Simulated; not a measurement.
# Simulated STM of 1T-NiI2, 3 layers, AA, part 4 of 5

Aim: Tersoff-Hamann images and vacuum spectra of 1T-NiI2, 3 layers, AA.

Plane-wave DFT, PBE-D4, built-in PAW (the session's first sound run).

So far, decay constant at +2 V (Å⁻¹): step 3 (band densities for the images, PBE D4) 1.23; step 4 (another functional: hamiltonian.xc = "r2scan") 1.23.

### Step 5. Another functional: hamiltonian.xc = "rpbe"

This step: plane-wave DFT, RPBE, built-in PAW; Tersoff-Hamann images, but for the change named below.

The geometry is kept and the functional is RPBE; other changes against the main runs: but for the change named below files and no dispersion term, which doesn't act on the electrons.

The input, input.yaml:

```yaml
crystal:
  lattice:
    - [3.9046765168, 0.0, 0.0]
    - [-1.9523382584, 3.3815490571, 0.0]
    - [0.0, 0.0, 32.5382235525]
  atoms:
    - { symbol: I, position: [0.6666666667, 0.3333333333, 0.2612312251], spin: 0.22 }
    - { symbol: Ni, position: [0.0, 0.0, 0.3076835635], spin: 1.23 }
    - { symbol: I, position: [0.3333333333, 0.6666666667, 0.3539161678], spin: 0.21 }
    - { symbol: I, position: [0.6666666667, 0.3333333333, 0.4538786545], spin: -0.2 }
    - { symbol: Ni, position: [0.0, 0.0, 0.5], spin: -1.2 }
    - { symbol: I, position: [0.3333333333, 0.6666666667, 0.5461213455], spin: -0.2 }
    - { symbol: I, position: [0.6666666667, 0.3333333333, 0.6460838322], spin: 0.21 }
    - { symbol: Ni, position: [0.0, 0.0, 0.6923164365], spin: 1.23 }
    - { symbol: I, position: [0.3333333333, 0.6666666667, 0.7387687749], spin: 0.22 }
magnetization:
  spin_polarized: true
kpoints:
  mp_grid: { grid: [18, 18, 1] }
hamiltonian:
  xc: rpbe
scf:
  occupations: { method: fermi_dirac, width: 0.05 }
  convergence: { dr2_threshold: 1.0e-09 }
  n_extra_bands: 16
efield:
  axis: 3
  dipole_correction: true
  ramp_position: 0.97
  ramp_width: 0.06
output:
  band_densities: [{ e_range: [-2.0, 0] }, { e_range: [0, 2.0] }]
  write_potential: true
  write_density: true
  volumetric_format: npy
```

The run is started by

```console
$ dft run input.yaml --threads 4 --pin off --max-ram 12288MiB --backend cpu --events-out ev --progress --plain --runs-dir out
```

Numbers of over 12 decimals in the logs are rounded to 6 here.

What it wrote:

```text
[...]
Crystal: 9 atoms, lattice volume = 429.630 Å³
Basis set: ecut = 420 eV, 8509 PW (Γ)
Bands: 94, of which v1, the nominal top of the filled ones, is band 78 counted from 1 (77 counted from 0)
Symmetry: 6 space group operations
k-points: 37 of 324 (time reversal used)
[...]
Starting moments: Σ|m| = 4.92 μB on 9 of 9 sites
[...]
SCF iter   1: F=—  HF=-62662.099114 eV  |F-HF|=—  |Δ(HF+E_count)|=         —  Δρ=2.47e-2 (↑2.47e-2 ↓2.47e-2)  dr2=5.51e0  dr2_m=6.72e-1  M=1.958 μB ∫|m|=5.548 μB  β_m=1.00  ethr=3.10e-3  p=-0.000 e·Å  D=-1.89e-14 V/Å  ΔV_dip=0.00 eV  dr2_dipole=6.79e-10  V_vac-E_F(+/−)=5.12/5.12 eV  ⟨swp⟩=9.9  Hψ=32536  notcnv=0  defer=216
[...]
SCF iter  20: F=-62667.272256 eV  HF=-62667.272256 eV  |F-HF|=5.82e-11  |Δ(HF+E_count)|=   1.05e-9  Δρ=1.09e-7 (↑1.09e-7 ↓9.96e-8)  dr2=1.30e-10  dr2_m=3.68e-12  M=1.997 μB ∫|m|=5.989 μB  ethr=1.00e-12  p=0.000 e·Å  D=7.58e-9 V/Å  ΔV_dip=-0.00 eV  dr2_dipole=2.56e-14  V_vac-E_F(+/−)=4.88/4.88 eV  ⟨swp⟩=13.1  Hψ=30900  notcnv=0
SCF 1 converged in 20 iterations: F = -62667.272256 eV  dr2 = 1.30e-10
[...]
SCF converged after 20 iterations
Magnetization: 1.9972 μB (78.9986 up, 77.0014 down)
Absolute magnetization: 5.9932 μB (∫|ρ↑−ρ↓|, with the PAW one-centre terms)
[...]
Per-site moments (μB) at R_I (Å): [(0.216201, 1.119596), (1.248161, 1.117956), (0.207456, 1.117956), (-0.200689, 1.117128), (-1.221098, 1.117128), (-0.200689, 1.117128), (0.207456, 1.117956), (1.248161, 1.117956), (0.216201, 1.119596)]
Free energy (F): -62667.272256 eV
[...]
Internal energy: -62667.270598 eV  (E = F + TS)
E sigma→0 (E₀):  -62667.271427 eV
Entropy (-TS):   -0.001659 eV (-0.184 meV/atom)
Fermi energy:    3.322079 eV
Dipole field:    D = -0.000000 V/Å  (p = -0.000000 e·Å, saw-weighted, corrected)
Work function:   Φ+ = 4.8784 eV   Φ− = 4.8784 eV
[...]
--- Band table (eV; the first three rows and the last of 74) ---
  k-point 0 ↑: bands = [... 74 lower, 2.4167, 3.1396, 3.1396, 3.1479, 3.1479, 4.2325, 4.2325, 7.0007, ... 12 higher]
  k-point 1 ↑: bands = [... 74 lower, 2.4588, 3.0105, 3.0147, 3.1187, 3.1281, 4.1199, 4.2160, 7.1262, ... 12 higher]
  k-point 2 ↑: bands = [... 74 lower, 2.4576, 2.6816, 2.7691, 3.0665, 3.0788, 3.8888, 4.1757, 7.3968, ... 12 higher]
  k-point 36 ↓: bands = [... 74 lower, 2.0761, 2.3426, 2.3426, 3.6812, 3.6812, 3.7522, 3.7522, 6.5470, ... 12 higher]
--- Band densities, each state counted as filled ---
  window                                       electrons  max residual (eV)  cut levels
  e_range: [-2, 0]                 10.530864 + 10.703704             1.9e-6           0
  e_range: [0, 2]                    2.000000 + 4.000000             4.5e-4           0
```

The job ended after 3.3 min (4 threads of Arm Neoverse V2, shared host; peak memory 3.2 GiB; 13 min of CPU time).

This step gave:

* energy at zero smearing: -62667.2714 eV
* total moment: 1.997 μB
* dipole along the normal: -3.31e-7 e·Å
* decay constant at -2 V: 1.328 Å⁻¹
* decay constant at +2 V: 1.207 Å⁻¹

Tip height over the top atom over a1 and a2. Constant current at the density 2.545e-04 e/Å^3, sample bias -2 V.

Values in Å, 12 rows by 16 columns, each cell a mean:
```
2.74 2.80 2.87 2.95 3.01 3.06 3.10 3.11 3.11 3.08 3.04 2.99 2.92 2.84 2.77 2.73
2.82 2.90 2.98 3.06 3.11 3.15 3.17 3.17 3.16 3.12 3.07 3.00 2.93 2.84 2.78 2.77
2.91 3.00 3.07 3.14 3.18 3.21 3.22 3.21 3.18 3.13 3.07 2.99 2.91 2.84 2.81 2.84
2.99 3.07 3.13 3.19 3.22 3.23 3.23 3.21 3.17 3.11 3.04 2.96 2.88 2.83 2.85 2.90
3.04 3.11 3.17 3.21 3.23 3.23 3.21 3.18 3.13 3.06 2.98 2.90 2.84 2.84 2.88 2.96
3.06 3.12 3.16 3.19 3.20 3.19 3.16 3.12 3.06 2.99 2.90 2.84 2.81 2.84 2.91 2.98
3.05 3.10 3.13 3.15 3.14 3.12 3.08 3.03 2.97 2.89 2.82 2.79 2.79 2.85 2.92 2.99
3.02 3.05 3.07 3.07 3.06 3.03 2.98 2.93 2.87 2.81 2.77 2.76 2.79 2.85 2.91 2.96
2.94 2.96 2.97 2.96 2.94 2.91 2.88 2.84 2.80 2.78 2.77 2.78 2.80 2.84 2.88 2.91
2.86 2.86 2.86 2.86 2.85 2.84 2.84 2.83 2.83 2.83 2.83 2.83 2.83 2.83 2.84 2.85
2.76 2.77 2.78 2.80 2.83 2.86 2.89 2.91 2.92 2.92 2.91 2.89 2.86 2.83 2.80 2.78
2.71 2.73 2.78 2.84 2.90 2.95 2.99 3.01 3.02 3.01 2.99 2.95 2.90 2.83 2.78 2.73
```
Columns: a1 from 0 to 0.963; rows upwards: a2 from 0 to 0.963.

Tip height over the top atom over a1 and a2. Constant current at the density 2.838e-04 e/Å^3, sample bias -2 V, tip polarisation 0.4 along the up spin.

Ten even steps from '0' (2.71 Å) to '9' (3.24 Å):
```
001123455666777666554321100
011234566777777776654321100
112345667788888776654321100
123456778888888877654321111
234567788999998877654321111
345677889999998877654322122
456678899999998876654322223
456788999999998876543222223
567789999999998776543222234
567889999999988765433222334
667889999999887665432222345
677889999998877654322222345
677889999988776543221122345
677888888887765432211122345
667788888776654332111123345
667777777766543321101123345
566677766655432211001122345
556666665544322110001122344
455555554433221100001122334
444444443332211111111122333
333333332222211111111222223
222222222222222222222222222
111111222222222332222222221
111111122233333333333222111
000011222334444444433222110
000011233445555555443321100
000112344556666665544321100
```
Columns: a1 from 0 to 0.963; rows upwards: a2 from 0 to 0.963.

Tip height over the top atom over a1 and a2. Constant current at the density 1.042e-04 e/Å^3, sample bias +2 V.

Values in Å, 12 rows by 16 columns, each cell a mean:
```
2.83 2.87 2.92 2.97 3.02 3.06 3.08 3.09 3.09 3.07 3.04 3.00 2.95 2.90 2.85 2.83
2.89 2.94 3.00 3.05 3.10 3.13 3.14 3.15 3.13 3.11 3.06 3.01 2.96 2.90 2.86 2.85
2.95 3.01 3.06 3.12 3.15 3.17 3.18 3.17 3.15 3.12 3.06 3.01 2.94 2.89 2.87 2.89
3.00 3.06 3.11 3.16 3.19 3.20 3.20 3.18 3.15 3.10 3.04 2.98 2.92 2.88 2.89 2.93
3.04 3.09 3.14 3.17 3.19 3.19 3.18 3.15 3.11 3.05 2.99 2.93 2.88 2.88 2.91 2.97
3.05 3.10 3.14 3.16 3.17 3.16 3.14 3.10 3.05 2.99 2.92 2.87 2.85 2.88 2.93 2.99
3.05 3.08 3.11 3.13 3.12 3.10 3.07 3.02 2.97 2.91 2.85 2.83 2.83 2.87 2.93 2.99
3.02 3.05 3.06 3.06 3.05 3.03 2.99 2.94 2.89 2.84 2.81 2.80 2.83 2.87 2.92 2.97
2.97 2.98 2.99 2.98 2.97 2.94 2.91 2.87 2.84 2.82 2.81 2.82 2.84 2.87 2.91 2.94
2.91 2.91 2.91 2.91 2.90 2.89 2.88 2.87 2.86 2.86 2.86 2.86 2.87 2.88 2.89 2.90
2.85 2.85 2.86 2.87 2.88 2.90 2.92 2.93 2.93 2.94 2.93 2.92 2.90 2.88 2.87 2.86
2.82 2.83 2.86 2.90 2.93 2.97 3.00 3.01 3.02 3.01 2.99 2.97 2.93 2.89 2.86 2.83
```
Columns: a1 from 0 to 0.963; rows upwards: a2 from 0 to 0.963.

Tip height over the top atom over a1 and a2. Constant current at the density 6.536e-05 e/Å^3, sample bias +2 V, tip polarisation 0.4 along the up spin.

Ten even steps from '0' (2.79 Å) to '9' (3.20 Å):
```
001123445566666665544321100
011234556677777766554321100
112345667778887776654321111
123456677888888776654321111
234566788899988876654321111
345667889999998876654321112
345678899999998876543322223
456778999999998776543222223
456788999999988765443222234
567789999999987765432212234
567889999999887654322112234
567889999998876544321112344
667888999888766543211112345
667788888877665432110112345
567778887776554321000012345
566777777665443210000012344
556666666554432100000012344
455666655443321000000012334
445555544432211000000112234
344444433322110000000112233
333333332221111000011112223
222222222211111111111112222
111111122222222222222222211
111111122222333333322222111
000111122333444444333221111
000111233444455544443321110
000112334455566555443321100
```
Columns: a1 from 0 to 0.963; rows upwards: a2 from 0 to 0.963.

The gap is 0.41 eV.

### Step 6. Varying the input

This step: plane-wave DFT, PBE-D4, built-in PAW; Tersoff-Hamann images.

A run with a changed input: it repeats the earlier run that gave the images with kpoints.mp_grid.grid from [18, 18, 1] to [5, 5, 1]; its output block differs too.

Edit input.yaml of step 5 so:

```diff
@@ -18,5 +18,6 @@
 kpoints:
-  mp_grid: { grid: [18, 18, 1] }
+  mp_grid: { grid: [5, 5, 1] }
 hamiltonian:
-  xc: rpbe
+  xc: pbe
+  dispersion: d4
 scf:
```

What it wrote:

```text
[...]
Crystal: 9 atoms, lattice volume = 429.630 Å³
Basis set: ecut = 420 eV, 8509 PW (Γ)
Bands: 94, of which v1, the nominal top of the filled ones, is band 78 counted from 1 (77 counted from 0)
Symmetry: 6 space group operations
k-points: 5 of 25 (time reversal used)
[...]
Starting moments: Σ|m| = 4.92 μB on 9 of 9 sites
[...]
SCF iter   1: F=—  HF=-62595.778026 eV  |F-HF|=—  |Δ(HF+E_count)|=         —  Δρ=2.38e-2 (↑2.32e-2 ↓2.38e-2)  dr2=5.18e0  dr2_m=6.04e-1  M=1.886 μB ∫|m|=5.393 μB  β_m=1.00  ethr=3.10e-3  p=-0.000 e·Å  D=-1.89e-14 V/Å  ΔV_dip=0.00 eV  dr2_dipole=5.97e-8  V_vac-E_F(+/−)=5.19/5.19 eV  ⟨swp⟩=9.3  Hψ=4236  notcnv=0  defer=31
[...]
SCF iter  22: F=-62600.921462 eV  HF=-62600.921462 eV  |F-HF|=5.02e-10  |Δ(HF+E_count)|=  9.68e-10  Δρ=2.29e-7 (↑1.02e-7 ↓2.29e-7)  dr2=4.50e-10  dr2_m=3.91e-11  M=1.986 μB ∫|m|=5.883 μB  ethr=1.00e-12  p=0.000 e·Å  D=7.56e-9 V/Å  ΔV_dip=-0.00 eV  dr2_dipole=2.04e-13  V_vac-E_F(+/−)=4.95/4.95 eV  ⟨swp⟩=14.5  Hψ=4387  notcnv=0
SCF 1 converged in 22 iterations: F = -62600.921462 eV  dr2 = 4.50e-10
[...]
SCF converged after 22 iterations
Magnetization: 1.9864 μB (78.9932 up, 77.0068 down)
Absolute magnetization: 5.8869 μB (∫|ρ↑−ρ↓|, with the PAW one-centre terms)
[...]
Per-site moments (μB) at R_I (Å): [(0.214964, 1.119596), (1.227706, 1.117956), (0.205570, 1.117956), (-0.197873, 1.117128), (-1.196606, 1.117128), (-0.197873, 1.117128), (0.205570, 1.117956), (1.227706, 1.117956), (0.214964, 1.119596)]
Free energy (F): -62600.921462 eV
[...]
Internal energy: -62600.915209 eV  (E = F + TS)
E sigma→0 (E₀):  -62600.918336 eV
Entropy (-TS):   -0.006252 eV (-0.695 meV/atom)
Fermi energy:    3.235801 eV
Dipole field:    D = -0.000000 V/Å  (p = -0.000001 e·Å, saw-weighted, corrected)
Work function:   Φ+ = 4.9506 eV   Φ− = 4.9506 eV
[...]
--- Band table (eV; the first three rows and the last of 10) ---
  k-point 0 ↑: bands = [... 74 lower, 2.3266, 3.0815, 3.0815, 3.0899, 3.0899, 4.1106, 4.1106, 6.8458, ... 12 higher]
  k-point 1 ↑: bands = [... 74 lower, 2.2286, 2.3646, 2.4790, 2.9113, 2.9285, 3.5538, 3.9825, 7.1533, ... 12 higher]
  k-point 2 ↑: bands = [... 74 lower, 1.9641, 2.4666, 2.4869, 2.8075, 2.8239, 3.7233, 3.9347, 6.0048, ... 12 higher]
  k-point 4 ↓: bands = [... 74 lower, 1.9964, 2.3090, 2.4015, 3.5116, 3.5370, 3.7163, 3.7642, 6.5092, ... 12 higher]
--- Band densities, each state counted as filled ---
  window                                       electrons  max residual (eV)  cut levels
  e_range: [-2, 0]                 10.920000 + 10.720000             1.2e-6           0
  e_range: [0, 2]                    2.000000 + 4.000000             1.8e-4           0
```

Run time: 28 s. Hardware: 4 threads; peak memory 1.3 GiB.

```csv
quantity,this run,earlier run,difference
total moment (μB),1.986,1.994,-0.0076
decay constant at -2 V (Å⁻¹),1.341,1.340,0.0013
"corrugation at -2 V, setpoint from 3 Å (Å)",0.5250,0.5258,-8.1e-4
"corrugation at -2 V, setpoint from 3 Å, polarised tip (Å)",0.5155,0.5134,0.0021
decay constant at +2 V (Å⁻¹),1.231,1.227,0.0037
"corrugation at +2 V, setpoint from 3 Å (Å)",0.4026,0.3997,0.0029
```

Nothing in the table moves by 0.01 in its unit. The run took 22 SCF cycles against 19.

The change did no harm here.

(Part 4 of 5 ends here.)

[Logs are printed without paths, hosts, clocks, repeated set-up lines and the standing remarks that a program may print on its own settings, such as how far it seeks lower states.]

[Hosts, paths, dates, database ids (printed as entryN), source tags and the programs' standing remarks are cut or masked in the printed files.]
